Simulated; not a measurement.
# Simulated STM of Cr(100)-c(2x2)-Gd surface alloy, part 2 of 3

Wanted: filled- and empty-state images of Cr(100)-c(2x2)-Gd surface alloy.

Plane-wave DFT, PBE, built-in PAW (the session's first sound run).

So far, work function, upper face (eV): step 2 (relaxation) 2.89.

## Step 3: Band densities for the images

This step: plane-wave DFT, PBE, built-in PAW; Tersoff-Hamann images.

In the Tersoff-Hamann model the current follows the density of the states between the Fermi level and the bias, at the tip's place. That density is a faint tail, so the mesh is dense, empty bands are added and converged tightly, and narrow windows give the spectrum.

The input, input.yaml:

```yaml
crystal:
  lattice:
    - [4.0729350596, 0.0, 0.0]
    - [0.0, 4.0729350596, 0.0]
    - [0.0, 0.0, 23.972]
  atoms:
    - { symbol: Cr, position: [0.0, 0.0, 0.3545803437], spin: 2.0 }
    - { symbol: Cr, position: [0.5, 0.5, 0.3545803437], spin: 2.0 }
    - { symbol: Cr, position: [0.0, 0.5, 0.4146504255], spin: -2.0 }
    - { symbol: Cr, position: [0.5, 0.0, 0.4146504255], spin: -2.0 }
    - { symbol: Cr, position: [0.0, 0.0, 0.4737152039], spin: 2.0 }
    - { symbol: Cr, position: [0.5, 0.5, 0.4777369978], spin: 2.0 }
    - { symbol: Cr, position: [0.0, 0.5, 0.5352719606], spin: -2.0 }
    - { symbol: Cr, position: [0.5, 0.0, 0.5352719606], spin: -2.0 }
    - { symbol: Cr, position: [0.0, 0.0, 0.5882461422], spin: 2.0 }
    - { symbol: Gd, position: [0.5, 0.5, 0.6305721786], spin: 7.0 }
magnetization:
  spin_polarized: true
kpoints:
  mp_grid: { grid: [16, 16, 1] }
hamiltonian:
  xc: pbe
scf:
  occupations: { method: fermi_dirac, width: 0.05 }
  convergence: { dr2_threshold: 1.0e-09 }
  n_extra_bands: 22
efield:
  axis: 3
  dipole_correction: true
  ramp_position: 0.97
  ramp_width: 0.06
output:
  band_densities:
    - { e_range: [-0.2, 0] }
    - { e_range: [-0.7, 0] }
    - { e_range: [-1.5, 0] }
    - { e_range: [0, 0.2] }
    - { e_range: [0, 0.7] }
    - { e_range: [0, 1.5] }
    - { e_range: [-2.0, -1.8] }
    - { e_range: [-1.8, -1.6] }
    - { e_range: [-1.6, -1.4] }
    - { e_range: [-1.4, -1.2] }
    - { e_range: [-1.2, -1.0] }
    - { e_range: [-1.0, -0.8] }
    - { e_range: [-0.8, -0.6] }
    - { e_range: [-0.6, -0.4] }
    - { e_range: [-0.4, -0.2] }
    - { e_range: [0.2, 0.4] }
    - { e_range: [0.4, 0.6] }
    - { e_range: [0.6, 0.8] }
    - { e_range: [0.8, 1.0] }
    - { e_range: [1.0, 1.2] }
    - { e_range: [1.2, 1.4] }
    - { e_range: [1.4, 1.6] }
    - { e_range: [1.6, 1.8] }
    - { e_range: [1.8, 2.0] }
  band_residual_tolerance: 0.0001
  dos: { projected: true, e_range: [-5, 4] }
  write_potential: true
  write_density: true
  volumetric_format: npy
```

Command:

```sh
> dft run input.yaml --threads 4 --pin off --max-ram 6144MiB --backend cpu --events-out ev --progress --plain --runs-dir out
```

Numbers of over 12 decimals in the logs are rounded to 6 here.

Output:

```text
Warning: the band count 94 (scf.n_extra_bands) hosts the net moment |M| = 9.0000 μB (N_el = 144) but caps the reachable moment at 2·n_bands − N_el = 44.0000 μB, below the 102 bands that the automatic rule leaves for it — a moment growing past the seed, or the majority channel's smearing tail, pins there with fewer empty majority states than that count leaves; raise or omit scf.n_extra_bands unless the cap is intended
Gd: projections on atomic orbitals take those of the free atom [Kr 4d10] 4f7 5s2 5p6 5d1 6s2, of charge +0.00 (hamiltonian.pseudopotentials.projection_atoms); the dataset's partial waves leave at most 2.5e-4 of an orbital's norm unspanned inside its sphere
[...]
Crystal: 10 atoms, lattice volume = 397.667 Å³
Basis set: ecut = 420 eV, 7769 PW (Γ)
Bands: 94, of which v1, the nominal top of the filled ones, is band 72 counted from 1 (71 counted from 0)
Symmetry: 8 space group operations
k-points: 45 of 256
[...]
Starting moments: Σ|m| = 25 μB on 10 of 10 sites
[...]
SCF iter   1: F=—  HF=-39747.450375 eV  |F-HF|=—  |Δ(HF+E_count)|=         —  Δρ=7.04e-2 (↑6.79e-2 ↓7.04e-2)  dr2=7.35e1  dr2_m=5.76e0  M=9.741 μB ∫|m|=16.283 μB  β_m=1.00  ethr=3.10e-3  p=0.000 e·Å  D=5.43e-7 V/Å  ΔV_dip=-0.00 eV  dr2_dipole=8.84e-1  V_vac-E_F(+/−)=6.49/6.49 eV  ⟨swp⟩=9.4  Hψ=41684  notcnv=0  defer=1
[...]
SCF iter  20: F=-39727.010557 eV  HF=-39727.010557 eV  |F-HF|=4.95e-10  |Δ(HF+E_count)|=  5.31e-10  Δρ=1.78e-7 (↑1.31e-7 ↓1.78e-7)  dr2=4.44e-10  dr2_m=1.34e-11  M=11.705 μB ∫|m|=24.534 μB  ethr=1.00e-12  p=0.072 e·Å  D=3.28e-2 V/Å  ΔV_dip=-0.79 eV  dr2_dipole=3.18e-11  V_vac-E_F(+/−)=2.89/3.68 eV  ⟨swp⟩=14.4  Hψ=31641  notcnv=0
SCF 1 converged in 20 iterations: F = -39727.010557 eV  dr2 = 4.44e-10
[...]
NSCF: frozen V_eff on 45 k-points
efield: sawtooth ramp at fractional position 0.9700 (kept from the solve that this one continues, or follows in the run), width 0.0600; the density the first Hamiltonian is built on has a dipole p = 0.072 e·Å; the dipole correction subtracts the counter field D = 3.28e-2 V/Å, which shifts the + side's vacuum level by -0.79 eV against the − side's; the planar-averaged density in the ramp window peaks in size at 9.8e-6 e/Å³
SCF converged after 20 iterations
Magnetization: 11.7049 μB (77.8524 up, 66.1476 down)
Absolute magnetization: 24.5344 μB (∫|ρ↑−ρ↓|, with the PAW one-centre terms)
[...]
Per-site moments (μB) at R_I (Å): [(2.628070, 1.028838), (2.596490, 1.028838), (-1.608960, 1.023131), (-1.608960, 1.023131), (1.304393, 1.023131), (1.180239, 1.014571), (-1.284866, 0.989986), (-1.284866, 0.989986), (1.570212, 0.989986), (7.060026, 1.259571)]
Free energy (F): -39727.010557 eV
[...]
Internal energy: -39726.954948 eV  (E = F + TS)
E sigma→0 (E₀):  -39726.982753 eV
Entropy (-TS):   -0.055610 eV (-5.561 meV/atom)
Fermi energy:    4.049923 eV
Dipole field:    D = 0.032846 V/Å  (p = 0.072185 e·Å, saw-weighted, corrected)
Work function:   Φ+ = 2.8884 eV   Φ− = 3.6758 eV
[...]
--- Band table (eV; the first three rows and the last of 90) ---
  k-point 0 ↑: bands = [... 68 lower, 3.1293, 3.1527, 3.1527, 3.1671, 3.2921, 3.2921, 3.5051, 3.9644, ... 18 higher]
  k-point 1 ↑: bands = [... 68 lower, 3.1044, 3.1184, 3.1821, 3.2308, 3.2609, 3.2853, 3.5259, 3.9181, ... 18 higher]
  k-point 2 ↑: bands = [... 68 lower, 2.9895, 3.0734, 3.1581, 3.1822, 3.2508, 3.3436, 3.5806, 3.8031, ... 18 higher]
  k-point 44 ↓: bands = [... 68 lower, 4.5853, 4.6779, 4.6923, 4.6923, 4.7288, 4.7406, 4.7406, 4.9343, ... 18 higher]
--- Band densities, each state counted as filled ---
  window                                       electrons  max residual (eV)  cut levels
  e_range: [-0.2, 0]                 0.726562 + 0.554688             2.4e-6           0
  e_range: [-0.7, 0]                 3.710938 + 2.785156             2.9e-6           0
  e_range: [-1.5, 0]                11.445312 + 9.589844             2.9e-6           0
  e_range: [0, 0.2]                  0.980469 + 0.519531             6.7e-6           0
  e_range: [0, 0.7]                  3.445312 + 7.867188             4.5e-5           0
  e_range: [0, 1.5]                11.832031 + 18.828125             3.4e-6           0
  e_range: [-2, -1.8]                2.429688 + 1.742188             2.0e-6           0
  e_range: [-1.8, -1.6]              1.652344 + 1.457031             2.1e-6           0
  e_range: [-1.6, -1.4]              1.898438 + 1.273438             2.9e-6           0
  e_range: [-1.4, -1.2]              1.828125 + 1.511719             2.7e-6           0
  e_range: [-1.2, -1]                1.984375 + 2.195312             2.5e-6           0
  e_range: [-1, -0.8]                2.121094 + 1.839844             2.2e-6           0
  e_range: [-0.8, -0.6]              1.425781 + 1.113281             2.2e-6           0
  e_range: [-0.6, -0.4]              1.238281 + 1.082031             2.9e-6           0
  e_range: [-0.4, -0.2]              1.128906 + 0.582031             2.4e-6           0
  e_range: [0.2, 0.4]                1.066406 + 0.746094             9.5e-6           0
  e_range: [0.4, 0.6]                0.976562 + 2.753906             4.5e-5           0
  e_range: [0.6, 0.8]                0.851562 + 5.453125             4.4e-5           0
  e_range: [0.8, 1]                  1.421875 + 2.066406             4.9e-5           0
  e_range: [1, 1.2]                  2.972656 + 3.175781             3.3e-5           0
  e_range: [1.2, 1.4]                2.273438 + 2.917969             3.0e-6           0
  e_range: [1.4, 1.6]                2.093750 + 2.585938             3.1e-6           0
  e_range: [1.6, 1.8]                1.828125 + 2.343750             3.4e-6           0
  e_range: [1.8, 2]                  1.578125 + 2.074219             2.5e-6           0
```

Elapsed: 3.9 min, on 4 threads of Intel Xeon Platinum 8488C (Sapphire Rapids), shared host; peak memory 3.6 GiB; 15 min of CPU time.

Reading the cycles: dr2 is the Hartree energy of the density residual (eV), the measure of convergence; HF is the Harris–Foulkes estimate of the energy, which meets the free energy F at convergence.

Numbers from this step:

```yaml
energy_at_zero_smearing: -39726.9828 eV
total_moment: 11.70 μB
work_function_upper_face: 2.888 eV
work_function_lower_face: 3.676 eV
dipole_along_the_normal: 0.07218 e·Å
decay_constant_at_minus_0p2_v: 0.8629 Å⁻¹
decay_constant_at_minus_0p7_v: 0.8823 Å⁻¹
decay_constant_at_minus_1p5_v: 0.9081 Å⁻¹
decay_constant_at_plus_0p2_v: 0.8643 Å⁻¹
decay_constant_at_plus_0p7_v: 0.8288 Å⁻¹
decay_constant_at_plus_1p5_v: 0.6378 Å⁻¹
step_between_the_vacuum_levels: -0.7874 eV
```

Tip height over the top atom over a1 and a2. Constant current at the density 1.118e-03 e/Å^3, sample bias +0.7 V.

Ten even steps from '0' (2.76 Å) to '9' (3.14 Å), each cell a mean:
```
999999888777666666677788899999
999999887776666666667778899999
999998887766655555666778889999
999888777665555555556677788899
888887776655444444455667778888
888777665544433333444556677788
777776655443322222334455667777
777666554432211111223445566677
666665544322110001122344556666
666655443221100000112234455666
666655443221000000012234455666
666655443221100000112234455666
666665543321110001112334556666
776666554332211111223345566667
777766655443322222334455666777
887777665544333333344556677778
888887766555444444455566778888
998888777665554445556677788889
999988877766555555566777888999
999998887776666666667778889999
999999888777666666677788899999
999999888777666666677788899999
```
Columns: a1 from 0 to 0.967; rows upwards: a2 from 0 to 0.967.

Tip height over the top atom over a1 and a2. Constant current at the density 7.436e-05 e/Å^3, sample bias +0.7 V, tip polarisation 0.4 along the up spin.

Ten even steps from '_' (4.39 Å) to '@' (4.59 Å), each cell a mean:
```
@@@@@@@@@@%%%%%%####****++++++++++++++****####%%%%%%@@@@@@@@
@@@@@@@@@@%%%%####******++++++++++++++******####%%%%@@@@@@@@
@@@@@@%%%%%%####******++++++======++++++******####%%%%%%@@@@
%%%%%%%%%%####****++++++==============++++++****####%%%%%%%%
%%%%%%######****++++======----------======++++****######%%%%
########******++++====----::::::::::----====++++******######
####******++++====----::::::......::::::----====++++******##
********++++====----::::..............::::----====++++******
**++++++++====----::::....__________....::::----====++++++++
++++++++====----::::....______________....::::----====++++++
++++++++====----::::..__________________..::::----====++++++
++++++++====----::::....______________....::::----====++++++
++++++++++====----::....______________....::----====++++++++
******++++++====--::::......______......::::--====++++++****
**********++++====----::::..........::::----====++++********
########****++++====----::::::::::::::----====++++****######
%%%%########****++++====--------------====++++****########%%
%%%%%%%%%%####****++++==================++++****####%%%%%%%%
@@@@@@%%%%%%####****++++++==========++++++****####%%%%%%@@@@
@@@@@@@@%%%%%%####****++++++++++++++++++****####%%%%%%@@@@@@
@@@@@@@@@@%%%%######****++++++++++++++****######%%%%@@@@@@@@
@@@@@@@@@@%%%%%%####******++++++++++******####%%%%%%@@@@@@@@
```
Columns: a1 from 0 to 0.967; rows upwards: a2 from 0 to 0.967.

Tip height over the top atom over a1 and a2. Constant current at the density 1.375e-03 e/Å^3, sample bias -1.5 V.

Ten even steps from '0' (2.83 Å) to '9' (3.08 Å), each cell a mean:
```
999999988877777777777888999999
999999888877766666777888899999
999998888777666666677788889999
999988877766655555666777888999
888888777665555555556677788888
888887766555444444455566778888
888777665544333233344556677788
777776655433222222233455667777
777766554332111011123345566777
777666544322100000122344566677
776665544321100000112344556667
776665544321100000112344556667
777666554332110001123345566677
777766655433221112233455666777
887777665544332223344556677778
888877766554443334445566777888
888888776665544444556667788888
999888877766655555666777888899
999998887776666666667778889999
999999888777766666777788899999
999999988877777677777888999999
999999988877777777777888999999
```
Columns: a1 from 0 to 0.967; rows upwards: a2 from 0 to 0.967.

Tip height over the top atom over a1 and a2. Constant current at the density 9.281e-05 e/Å^3, sample bias -1.5 V.

Ten even steps from '0' (4.44 Å) to '9' (4.55 Å), each cell a mean:
```
999998877766555555566777889999
999988877665555555556677888999
999888776655544444555667788899
888887766554444444445566778888
888777665544333333344556677788
777766554433322222333445566777
666665544332211111223344556666
666555443221111111112234455566
555554432211000000011223445555
555544332211000000011223344555
555444332110000000001123344455
555544332110000000001123344555
555554332211000000011223345555
666554433221110001112233445566
666665544322211111222344556666
777666554433222222233445566677
877776655443333333334455667777
888877766554443334445566777888
998888776655444444455667788889
999988877665555455556677888999
999998877766555555566777889999
999998887766555555566778889999
```
Columns: a1 from 0 to 0.967; rows upwards: a2 from 0 to 0.967.

Density over a1 and a2. Constant height 4.5 Å over the top atom, sample bias +1.5 V.

Ten even steps from '_' (8.68 × 1e-4 e/Å³) to '@' (9.67 × 1e-4 e/Å³), each cell a mean:
```
__________....::----====++++++++++++++====----::....________
________....::::----====++++++++++++++====----::::....______
____......::::----====++++++******++++++====----::::......__
........::::----====++++**************++++====----::::......
::::::::::----====++++******######******++++====----::::::::
::--------====++++******##############******++++====--------
------======++++****######%%%%%%%%%%######****++++======----
========++++++****####%%%%%%%%%%%%%%%%%%####****++++++======
==++++++++******####%%%%%%@@@@@@@@@@%%%%%%####******++++++++
++++++++++****####%%%%%%@@@@@@@@@@@@@@%%%%%%####****++++++++
++++++++******####%%%%@@@@@@@@@@@@@@@@@@%%%%####******++++++
++++++++******####%%%%%%@@@@@@@@@@@@@@%%%%%%####******++++++
++++++++++******####%%%%@@@@@@@@@@@@@@%%%%####******++++++++
======++++++******####%%%%%%@@@@@@%%%%%%####******++++++====
----======++++++****######%%%%%%%%%%######****++++++======--
----------====++++****##################****++++====--------
::::::::----====++++******##########******++++====----::::::
......::::::----====++++**************++++====----::::::....
..........::::----====++++**********++++====----::::........
________....::::----====++++++++++++++====----::::....______
________......::----====++++++++++++++====----::......______
__________....::::--======++++++++++======--::::....________
```
Columns: a1 from 0 to 0.967; rows upwards: a2 from 0 to 0.967.

Local density of states 4 A over the top atom against energy, zero at the Fermi level; values in e/(Å³ eV):

```csv
energy (eV),mean over the cell,over Gd (atom 10),over Cr (atom 9)
-1.90,1.2e-5,1.1e-5,1.3e-5
-1.70,1.1e-5,1.1e-5,1.2e-5
-1.50,2.8e-5,2.5e-5,2.8e-5
-1.30,5.1e-5,4.4e-5,5.5e-5
-1.10,7.0e-5,6.6e-5,7.1e-5
-0.90,2.4e-4,2.3e-4,2.4e-4
-0.70,1.1e-4,1.0e-4,1.3e-4
-0.50,1.5e-4,1.2e-4,1.8e-4
-0.30,3.2e-4,2.7e-4,3.8e-4
-0.10,2.0e-4,1.7e-4,2.4e-4
0.10,2.3e-4,1.7e-4,2.7e-4
0.30,3.0e-4,1.6e-4,4.3e-4
0.50,1.6e-4,1.4e-4,2.0e-4
0.70,7.1e-4,7.0e-4,7.1e-4
0.90,0.00154,0.00174,0.00136
1.10,0.00187,0.00208,0.00164
1.30,0.00231,0.00257,0.00198
1.50,0.00354,0.00408,0.00301
1.70,0.00264,0.00312,0.00216
```

Spin polarisation of the vacuum states at 4 A against energy, zero at the Fermi level:

```csv
energy (eV),mean over the cell,over Gd (atom 10),over Cr (atom 9)
-1.90,0.522,0.479,0.599
-1.70,0.0432,-0.0765,0.220
-1.50,0.808,0.785,0.838
-1.30,0.833,0.801,0.859
-1.10,0.637,0.591,0.677
-0.90,0.802,0.771,0.836
-0.70,-0.203,-0.426,-0.0121
-0.50,-0.103,-0.451,0.132
-0.30,-0.520,-0.796,-0.304
-0.10,-0.546,-0.741,-0.393
0.10,-0.463,-0.565,-0.391
0.30,-0.451,-0.110,-0.562
0.50,0.0974,0.351,-0.114
0.70,-0.734,-0.715,-0.757
0.90,0.864,0.891,0.851
1.10,0.824,0.868,0.794
1.30,0.155,0.196,0.0917
1.50,-0.316,-0.321,-0.350
1.70,0.213,0.157,0.274
```

States from 0 to 0.7 eV. Table of planar mean of the window's density by height over the top atom:

```csv
height over the top atom (Å),planar mean of the window's density (e/Å³)
1.50,0.0105
1.75,0.00737
2.00,0.00516
2.25,0.00358
2.50,0.00245
2.75,0.00166
3.00,0.00112
3.25,7.5e-4
3.50,5.0e-4
3.75,3.3e-4
4.00,2.2e-4
4.25,1.4e-4
4.50,9.5e-5
4.75,6.2e-5
5.00,4.1e-5
5.25,2.6e-5
5.50,1.7e-5
5.75,1.1e-5
6.00,7.2e-6
6.25,4.7e-6
6.50,3.0e-6
6.75,1.9e-6
7.00,1.3e-6
```

Projected DOS per atom over height of the atomic layer and energy from the Fermi level. Layers: Cr2 Cr2 Cr2 Cr2 Cr Gd from below.

Ten even steps from '_' (0.1 states/eV) to '@' (22.4 states/eV), each cell a mean:
```
____..______
__........__
__....____..
__________%%
__________..
____________
____________
____________
..__________
________..__
________..__
____________
____________
____________
____________
____________
____________
____________
____________
____________
__________@@
____________
```
Columns: height of the atomic layer (Å) from 8.5 to 15.1 (not evenly spaced); rows upwards: energy from the Fermi level (eV) from -4.97 to 1.75.

Site moment by atom:

```csv
atom,site moment (μB)
Cr1,2.63
Cr2,2.60
Cr3,-1.61
Cr4,-1.61
Cr5,1.30
Cr6,1.18
Cr7,-1.28
Cr8,-1.28
Cr9,1.57
Gd10,7.06
```

Spin density in the ca plane at fractional y = 0.500, with atoms of Cr and Gd within 0.2 Å of it.

Ten even steps from '0' (-2 e/Å³) to '9' (12 e/Å³), each cell a mean:
```
11111111000111110011111111111111111111111111
11111111111111111111111111111111111111111111
11111111111111111111111111111111111111111111
11111211111111111111112221111111111111111111
11112321111112211111114762111111111111111111
11112321111122211111114972111111111111111111
11112221111112111111112432111111111111111111
11111111111111111111111111111111111111111111
11111111111111111111111111111111111111111111
11111111101111111111111111111111111111111111
11111111000111110001111111111111111111111111
```
Columns run along c (16.0 Å, from fractional 0.28 to 0.94 of the cell), rows up along a (4.1 Å). Atoms in or near the plane, at fractional coordinates: Cr at (0.35, 0.50), Cr at (0.41, 0.00), Cr at (0.48, 0.50), Cr at (0.54, 0.00), Gd at (0.63, 0.50).

(Part 2 of 3 ends here.)

[Logs are printed without paths, hosts, clocks, repeated set-up lines and the standing remarks that a program may print on its own settings, such as how far it seeks lower states.]

[Hosts, paths, dates, database ids (printed as entryN), source tags and the programs' standing remarks are cut or masked in the printed files.]
